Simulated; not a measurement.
# Lattice dynamics of SrPbBrN (built on the sites of a database entry of Sr2BrN)

Wanted: phonon frequencies of SrPbBrN (built on the sites of a database entry of Sr2BrN) and what follows from them.

Calculated with an electronic-structure code; DFT PBEsol, scalar-relativistic, plane waves, PAW.

The structure was built from a prototype and need not be the compound's stable phase.

## 1. The structure

The structure is trigonal, space group R3m (No. 160). The conventional cell has a = 3.636 Å, b = 3.636 Å, c = 20.194 Å, α = 90.00°, β = 90.00°, γ = 120.00°. Nearest to Sr lie 3 N at 2.43 Å and 3 Br at 2.99 Å. Pb has 3 N at 2.43 Å and 3 Br at 2.99 Å nearest. Br has 3 Sr at 2.99 Å and 3 Pb at 2.99 Å nearest. Nearest to N lie 3 Pb at 2.43 Å and 3 Sr at 2.43 Å. Farther neighbours and most contacts between anions are not listed.

## 2. Coarse relaxation

The start is far from rest, so a relaxation with loose tolerances brings it close first.

File input.yaml:

```yaml
crystal:
  lattice:
    - [1.81817, 1.04972, 6.7313]
    - [-1.81817, 1.04972, 6.7313]
    - [0.0, -2.09944, 6.7313]
  atoms:
    - { symbol: Sr, position: [0.2277, 0.2277, 0.2277] }
    - { symbol: Pb, position: [0.7723, 0.7723, 0.7723] }
    - { symbol: Br, position: [0.0, 0.0, 0.0] }
    - { symbol: "N", position: [0.5, 0.5, 0.5] }
kpoints:
  mp_grid: { grid: [6, 6, 6] }
hamiltonian:
  xc: pbesol
scf:
  occupations: { method: gaussian, width: 0.1 }
output:
  forces: true
  stress: true
  eigenvalues: true
relax:
  adjacent_minimum: "off"
  f_tol: 0.05
  max_steps: 80
  cell: { stress_tol: 0.5 }
```

Started as:

```bash
dft run input.yaml --threads 8 --pin off --max-ram 14336MiB --backend cpu --events-out ev --progress --plain --runs-dir out
```

Numbers of over 12 decimals in the logs are rounded to 6 here.

The program printed:

```text
The last accepted step is kept in <dir> (removed where the run ends without a failure and the disk answers)
[...]
cell:  # Å, volume = 94.0859 Å³
    - [1.889393, 1.090841, 7.608332]
    - [-1.889393, 1.090841, 7.608332]
    - [-6.087124847859091e-18, -2.181683, 7.608332]
  atoms:
    - { symbol: Sr, position: [0.230181, 0.230181, 0.230181] }
    - { symbol: Pb, position: [0.778306, 0.778306, 0.778306] }
    - { symbol: Br, position: [-0.011242, -0.011242, -0.011242] }
    - { symbol: N, position: [0.502756, 0.502756, 0.502756] }
[key lines of the parts left out:]
SCF converged after 6 iterations
Free energy (F): -18365.376694 eV
Fermi energy:    8.453497 eV
P = ⅓ Tr σ = -0.0481 GPa (-0.481 kbar)
```

Elapsed: 8.4 s, on 8 threads of Arm Neoverse V2, shared host; peak memory 0.52 GiB.

Relaxation path:

```csv
step,energy less that of the first step (eV),largest force component (eV/Å),pressure (GPa),volume (Å³)
1,0.0000,1.3996,17.05,77.08
2,-0.7145,0.5858,4.79,85.98
3,-0.8297,0.5824,0.62,92.03
4,-0.8593,0.3663,-0.60,92.85
5,-0.8770,0.0808,-0.27,93.35
6,-0.8782,0.0317,0.08,92.93
7*,-0.9119,0.0347,0.51,92.93
8,-0.9136,0.0217,-0.05,94.09
9*,-0.9145,0.0218,-0.05,94.09
```

Relaxation steps marked * repeat the geometry before them on a plane-wave basis chosen anew for their cell, so energy and pressure can jump there.

The run keeps the 6 symmetry operations that it works with, so distortions that break them were not tested.

```csv
cell as run,before,after,change
a (Å),7.051,7.915,+12.3 %
b (Å),7.051,7.915,+12.3 %
c (Å),7.051,7.915,+12.3 %
α (°),29.89,27.62,-7.6 %
β (°),29.89,27.62,-7.6 %
γ (°),29.89,27.62,-7.6 %
volume (Å³/atom),19.27,23.52,+22.1 %
```

The atoms that moved most (Å, as changes of fractional coordinates times the final cell):

```csv
atom,dx,dy,dz,length
Br3,0.000,0.000,-0.257,0.257
Pb2,0.000,0.000,0.137,0.137
N4,0.000,0.000,0.063,0.063
Sr1,0.000,0.000,0.057,0.057
```

Final coordinates:

```
Sr Pb Br N
1.0
     1.88939    1.09084    7.60833
    -1.88939    1.09084    7.60833
     0.00000   -2.18168    7.60833
Sr Pb Br N
1 1 1 1
Direct
  0.23018 0.23018 0.23018
  0.77831 0.77831 0.77831
  0.98876 0.98876 0.98876
  0.50276 0.50276 0.50276
```

Numbers from this step:

```
pressure           : -0.04810 GPa
gap on the k-mesh  : 1.695 eV
volume per atom    : 23.52 Å³
direct gap on mesh : 1.695 eV
```

In this step the volume went from 19.27 to 23.52 Å³/atom.

## 3. Bringing the structure to rest

Harmonic phonons are second derivatives at a point where the forces vanish, and they are wanted at zero stress, so atoms and cell are relaxed first.

File input.yaml:

```yaml
crystal:
  lattice:
    - [1.8893927785, 1.0908414293, 7.6083322854]
    - [-1.8893927785, 1.0908414293, 7.6083322854]
    - [0.0, -2.1816828585, 7.6083322854]
  atoms:
    - { symbol: Sr, position: [0.2301806282, 0.2301806282, 0.2301806282] }
    - { symbol: Pb, position: [0.7783056203, 0.7783056203, 0.7783056203] }
    - { symbol: Br, position: [-0.0112420077, -0.0112420077, -0.0112420077] }
    - { symbol: "N", position: [0.5027557592, 0.5027557592, 0.5027557592] }
kpoints:
  mp_grid: { grid: [9, 9, 9] }
hamiltonian:
  xc: pbesol
scf:
  occupations: { method: gaussian, width: 0.02 }
output:
  forces: true
  stress: true
  eigenvalues: true
relax:
  adjacent_minimum: "off"
  f_tol: 0.005
  max_steps: 80
  cell: { stress_tol: 0.05 }
```

The program printed:

```text
[...]
Crystal: 4 atoms, lattice volume = 94.086 Å³
Basis set: ecut = 420 eV, 1831 PW (Γ), FFT grids on a1−a3, a2−a3, a3, exchange–correlation on 54×54×108 points (8 copies of the dense FFT grid, shifted against one another)
Bands: 22, of which v1, the nominal top of the filled ones, is band 18 counted from 1 (17 counted from 0)
Symmetry: 6 space group operations
[...]
--- Relaxed structure (4 steps of the walk, 3 accepted, 1 SCFs on fresh bases) ---
[...]
cell:  # Å, volume = 94.0062 Å³
    - [1.887749, 1.089893, 7.615130]
    - [-1.887749, 1.089893, 7.615130]
    - [0, -2.179785, 7.615130]
  atoms:
    - { symbol: Sr, position: [0.230146, 0.230146, 0.230146] }
    - { symbol: Pb, position: [0.778384, 0.778384, 0.778384] }
    - { symbol: Br, position: [-0.011211, -0.011211, -0.011211] }
    - { symbol: N, position: [0.502680, 0.502680, 0.502680] }
[key lines of the parts left out:]
SCF converged after 8 iterations
Free energy (F): -18365.377658 eV
Fermi energy:    8.480756 eV
P = ⅓ Tr σ = 0.0058 GPa (0.058 kbar)
```

It took 12 s on 8 threads; peak memory 0.56 GiB; 86 s of CPU time.

Step by step:

```csv
step,energy less that of the first step (eV),largest force component (eV/Å),pressure (GPa),volume (Å³)
1,0.0000,0.0215,-0.05,94.09
2,0.0000,0.0519,0.09,93.92
3,-0.0001,0.0063,-0.02,94.03
4,-0.0001,0.0036,0.01,94.01
5*,-0.0001,0.0036,0.01,94.01
```

Relaxation steps marked * repeat the geometry before them on a plane-wave basis chosen anew for their cell, so energy and pressure can jump there. Relaxation step 2 was tried and not accepted.

Forces are held to the 6 operations that the run works with; a distortion that breaks them can't arise in this run.

```csv
"conventional cell, symmetrised",before,after,change
a (Å),3.779,3.775,-0.1 %
b (Å),3.779,3.775,-0.1 %
c (Å),22.825,22.845,+0.1 %
volume (Å³/atom),23.52,23.50,-0.1 %
```

Final coordinates:

```xyz
4
Lattice="1.8877 1.0899 7.6151 -1.8877 1.0899 7.6151 0.0000 -2.1798 7.6151" Properties=species:S:1:pos:R:3 pbc="T T T"
Sr    0.0000    0.0000    5.2578
Pb    0.0000    0.0000   17.7825
Br    0.0000    0.0000   -0.2561
N     0.0000    0.0000   11.4839
```

This step gave:

| Quantity | Value |
| --- | --- |
| pressure | 0.005824 GPa |
| gap on the k-mesh | 1.722 eV |
| volume per atom | 23.50 Å³ |
| direct gap on mesh | 1.759 eV |

In this step the volume went from 23.52 to 23.50 Å³/atom.

## 4. Relaxing to small forces for the phonons

Phonons need a cell at rest on their own settings, so the relaxation is repeated with tight tolerances on forces and stress, using the mesh and the filling of the phonon run that follows.

File input.yaml:

```yaml
crystal:
  lattice:
    - [1.887749217, 1.0898925186, 7.6151301586]
    - [-1.887749217, 1.0898925186, 7.6151301586]
    - [0.0, -2.1797850372, 7.6151301586]
  atoms:
    - { symbol: Sr, position: [0.230146447, 0.230146447, 0.230146447] }
    - { symbol: Pb, position: [0.7783844178, 0.7783844178, 0.7783844178] }
    - { symbol: Br, position: [-0.0112106451, -0.0112106451, -0.0112106451] }
    - { symbol: "N", position: [0.5026797803, 0.5026797803, 0.5026797803] }
kpoints:
  mp_grid: { grid: [9, 9, 9] }
hamiltonian:
  xc: pbesol
scf:
  occupations: { method: fixed }
output:
  forces: true
  stress: true
  eigenvalues: true
relax:
  adjacent_minimum: "off"
  f_tol: 0.001
  max_steps: 60
  cell: { stress_tol: 0.01 }
```

The program printed:

```text
[...]
Crystal: 4 atoms, lattice volume = 94.006 Å³
Basis set: ecut = 420 eV, 1831 PW (Γ), FFT grids on a1−a3, a2−a3, a3, exchange–correlation on 54×54×108 points (8 copies of the dense FFT grid, shifted against one another)
Bands: 22, of which v1, the nominal top of the filled ones, is band 18 counted from 1 (17 counted from 0)
Symmetry: 6 space group operations
[...]
--- Relaxed structure (5 steps of the walk, 4 accepted, 1 SCFs on fresh bases) ---
[...]
cell:  # Å, volume = 94.0294 Å³
    - [1.887719, 1.089875, 7.617256]
    - [-1.887719, 1.089875, 7.617256]
    - [0, -2.179750, 7.617256]
  atoms:
    - { symbol: Sr, position: [0.230160, 0.230160, 0.230160] }
    - { symbol: Pb, position: [0.778402, 0.778402, 0.778402] }
    - { symbol: Br, position: [-0.011240, -0.011240, -0.011240] }
    - { symbol: N, position: [0.502678, 0.502678, 0.502678] }
[key lines of the parts left out:]
SCF converged after 8 iterations
Free energy (F): -18365.377662 eV
Fermi energy:    7.615949 eV
P = ⅓ Tr σ = -0.0030 GPa (-0.030 kbar)
```

It took 14 s on 8 threads; peak memory 0.56 GiB.

Little changed from the start: no atom moved by 0.005 Å and no cell edge by 0.1 %.

This step gave:

- pressure: -0.003000 GPa
- gap on the k-mesh: 1.721 eV
- volume per atom: 23.51 Å³
- direct gap on mesh: 1.758 eV

The largest force component left is 0.39 meV/Å and the pressure is -0.003 GPa, within the tolerances set. The cell now holds 23.51 Å³/atom.

(Continued in part 2 of 3.)

[Logs are printed without paths, hosts, clocks, repeated set-up lines and the standing remarks that a program may print on its own settings, such as how far it seeks lower states.]

[Hosts, paths, dates, database ids (printed as entryN), source tags and the programs' standing remarks are cut or masked in the printed files.]
